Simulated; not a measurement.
# Racah parameters and Slater integrals of the Pd d shell in cubic CsPdBr₃: a test of the spherical-atom relations

## Problem

Calculations that add a local interaction to a band structure, such as DFT+U or dynamical mean-field theory, often describe a d shell by two or three numbers, as if the atom were spherical. In a crystal the shell has only the symmetry of its site. The test case here is Pd in a hypothetical CsPdBr₃ with the ideal cubic perovskite structure, relaxed without spin polarisation.

The screened interactions come from constrained RPA in a model that holds both the Pd d and the anion p orbitals. Two exchange elements and one direct element are taken as input. The two bare elements in the table serve only to judge the shape of the orbitals.

| quantity | symbol | value | unit | origin |
| --- | --- | --- | --- | --- |
| exchange element between x²−y² and xy | $J_{x^2-y^2,xy}$ | 0.357 | eV | computed [1] |
| exchange element between z² and xy | $J_{z^2,xy}$ | 0.594 | eV | computed [1] |
| direct element within one t₂g orbital | $U_{xy,xy}$ | 5.998 | eV | computed [1] |
| bare direct element within a t₂g orbital, a measure of its compactness | $V_{xy,xy}$ | 17.29 | eV | computed [1] |
| the same within an e_g orbital | $V_{z^2,z^2}$ | 17.63 | eV | computed [1] |

[1] Computed: unnamed code, constrained RPA on LDA, plane waves, PAW.

1. Which Racah parameters $A$, $B$, $C$ and which Slater integrals $F^0$, $F^2$, $F^4$ follow from the three screened elements?
2. What do they predict for the exchange within the t₂g and within the e_g orbitals, and for the direct elements $U'_{xy,xz}$ and $U_{z^2,z^2}$?
3. Does the shell obey the spherical relations, and which of the derived parameters can be trusted?

## What a spherical shell implies

For a screened interaction $W$ and real orbitals $\phi_m$, the direct and exchange elements are

$$U_{m,m'}=\iint \phi_m^2(\mathbf r)\,W(\mathbf r,\mathbf r')\,\phi_{m'}^2(\mathbf r')\,d^3r\,d^3r',$$

$$J_{m,m'}=\iint \phi_m(\mathbf r)\phi_{m'}(\mathbf r)\,W(\mathbf r,\mathbf r')\,\phi_m(\mathbf r')\phi_{m'}(\mathbf r')\,d^3r\,d^3r'.$$

Two approximations enter. All five orbitals share one radial function, and $W$ depends only on $r$, $r'$ and the angle between $\mathbf r$ and $\mathbf r'$. An expansion in spherical harmonics then leaves only the orders 0, 2 and 4 for d orbitals, hence three radial integrals. Screening may change their values without breaking this form, as long as it is isotropic about the nucleus.

In Racah's combinations,

$$A=F^0-\frac{F^4}{9},\qquad B=\frac{F^2}{49}-\frac{5F^4}{441},\qquad C=\frac{35F^4}{441},$$

the angular integrals give

$$J_{x^2-y^2,xy}=C,\qquad J_{xy,xz}=3B+C,\qquad J_{z^2,xy}=J_{z^2,x^2-y^2}=4B+C,$$

$$U_{m,m}=A+4B+3C,\qquad U_{m,m'}=U_{m,m}-2J_{m,m'}.$$

The relations tested below rest on rotations that a cube doesn't have. A turn by 45° about $z$ carries $x^2-y^2$ into $xy$ and leaves $z^2$ alone, so a sphere makes $J_{z^2,x^2-y^2}$ equal to $J_{z^2,xy}$. The exchange elements between an e_g and a t₂g orbital would be no test, since cubic symmetry alone reduces them to the two input values.

## Racah parameters and Slater integrals

The first exchange element is $C$ itself:

$$C=J_{x^2-y^2,xy}=0.357\ \text{eV}.$$

The second gives $B$, and the direct element gives $A$:

$$B=\frac{J_{z^2,xy}-J_{x^2-y^2,xy}}{4}=\frac{0.594-0.357}{4}=0.0592\ \text{eV},$$

$$A=U_{xy,xy}-4B-3C=5.998-4\times0.0592-3\times0.357=4.690\ \text{eV}.$$

Inverting Racah's definitions,

$$F^4=\frac{441\,C}{35}=\frac{441\times0.357}{35}=4.50\ \text{eV},$$

$$F^2=49B+7C=49\times0.0592+7\times0.357=5.40\ \text{eV},$$

$$F^0=A+\frac{F^4}{9}=4.690+\frac{4.50}{9}=5.19\ \text{eV}.$$

The ratio and the Slater-averaged Hund coupling are

$$\frac{F^4}{F^2}=\frac{4.50}{5.40}=0.833,\qquad J_S=\frac{F^2+F^4}{14}=\frac{5.40+4.50}{14}=0.707\ \text{eV}.$$

## Predicted elements

$$J_{xy,xz}=3B+C=3\times0.0592+0.357=0.535\ \text{eV},$$

$$J_{z^2,x^2-y^2}=4B+C=4\times0.0592+0.357=0.594\ \text{eV},$$

$$U'_{xy,xz}=U_{xy,xy}-2J_{xy,xz}=5.998-2\times0.535=4.928\ \text{eV},$$

$$U_{z^2,z^2}=A+4B+3C=4.690+4\times0.0592+3\times0.357=5.998\ \text{eV}.$$

The first of these is Kanamori's $J$ of the t₂g shell. It is a different quantity from $J_S$, and a program that asks for "J" may mean either. The last line returns the t₂g input, as it must: a sphere has one value for all five orbitals.

| quantity | by hand | reference | unit | hand value less reference |
| --- | --- | --- | --- | --- |
| exchange between t₂g orbitals | 0.535 | 0.522 (a) | eV | +0.013 (+2.5 %) |
| exchange between e_g orbitals | 0.594 | 0.613 (a) | eV | −0.019 (−3.1 %) |
| direct element between t₂g orbitals | 4.928 | 4.944 (a) | eV | −0.016 (−0.3 %) |
| direct element within an e_g orbital | 5.998 | 6.165 (a) | eV | −0.17 (−2.7 %) |

(a) Full calculation, as in [1].

The references are the remaining elements of the same constrained-RPA calculation. The comparison therefore tests the spherical form, not the accuracy of the interaction.

## Where the sphere fails

Each element is met to about 3 % or better. The very small relative miss of $U'_{xy,xz}$ says little, because most of that number is the input $U_{xy,xy}$. Measured against the subtracted $2J$, the miss is about 1.5 %.

The bare elements help to find the cause. The bare Coulomb interaction is isotropic, so the difference between 17.63 and 17.29 eV, about 2 %, shows that the orbitals themselves differ: by this measure the e_g orbitals are the more compact. One might expect the opposite, since e_g orbitals point at the anions and mix with them more strongly. Here the anion p states have orbitals of their own, which can take up that mixing.

If the screened element kept the same fraction of the bare one, 2 % would raise $U$ on e_g by about 0.12 eV, roughly two thirds of the 0.17 eV miss. The rest means that the e_g element is screened by a slightly smaller fraction.

Compactness also gives the right signs for exchange. Coulomb integrals scale as the inverse of the orbital size, and the inputs are mixed e_g–t₂g pairs. Pure e_g exchange should then lie about 1 % above the spherical prediction and pure t₂g exchange about 1 % below it. The actual shifts are two to three times larger. In the full calculation the bare direct elements already break the spherical pattern, by roughly twice as many eV as the screened ones. The misfit therefore doesn't begin with screening: the orbitals themselves aren't those of a spherical shell.

## Which parameters survive

In a sphere the e_g exchange exceeds the t₂g exchange by exactly $B$. The calculated elements differ by $0.613-0.522=0.091$ eV, about half as much again as the $B$ found above. Small misses in the elements have become a large one in their difference.

This matters for the ratio of the Slater integrals, which from the formulas above is

$$\frac{F^4}{F^2}=\frac{9/5}{1+7B/C}.$$

Had $B$ and $C$ been fixed by the pure t₂g and e_g exchange elements instead, $B$ would be about 0.09 eV and $C$ about 0.25 eV, and the ratio would fall to about 0.5. Free d ions have roughly 0.6 to 0.7, inside this spread. The value 0.833 alone thus can't show what screening does to the ratio. That takes a comparison of bare and screened elements treated alike, and in the full calculation it shows that screening raises the ratio.

$J_S$ is much safer. It equals 7/5 of the mean exchange over all ten orbital pairs. Six of these pairs are fixed by the inputs and cubic symmetry. Among the other four, three t₂g pairs are overestimated by 0.013 eV each and one e_g pair is underestimated by 0.019 eV. Correcting them lowers $J_S$ by only about 0.003 eV. $F^0$ is safe too: with the second choice of $B$ and $C$ above and the same $U_{xy,xy}$, it changes by only about 1 %.

The shell is therefore spherical to about 3 % in its individual elements, but not in the finer differences that fix $B$, $C$, $F^2$ and $F^4$ separately. All values belong to this choice of orbitals and energy window and to a non-magnetic cubic cell. Divalent Pd commonly prefers square-planar coordination, which would split the e_g pair and remove the cubic relations used here.

## Rule of thumb

For a compact d shell at a cubic site, with the anion p orbitals in the model, the spherical relations can fill in missing interaction elements to a few per cent, and $J_S$ is best taken from the mean over all pairs. $F^4/F^2$ shouldn't be read from two exchange elements alone. One compound supports this rule; it doesn't carry over to a d-only model, whose orbitals have tails on the anions, or to a strongly distorted site.

Wall times in the study that this comes from, which may hold more runs than are used here (LDA, CsPdBr3, 5 atoms, k-mesh 4×4×4, cutoff 420 eV), all on 4 threads of Intel Xeon Platinum 8259CL at 2.50GHz (Skylake/Cascade Lake), shared host:

| run | screening k-mesh | wall time |
| --- | --- | --- |
| cell relaxation | – | 6.8 s |
| SCF and constrained RPA | 4×4×4 | 14 min |
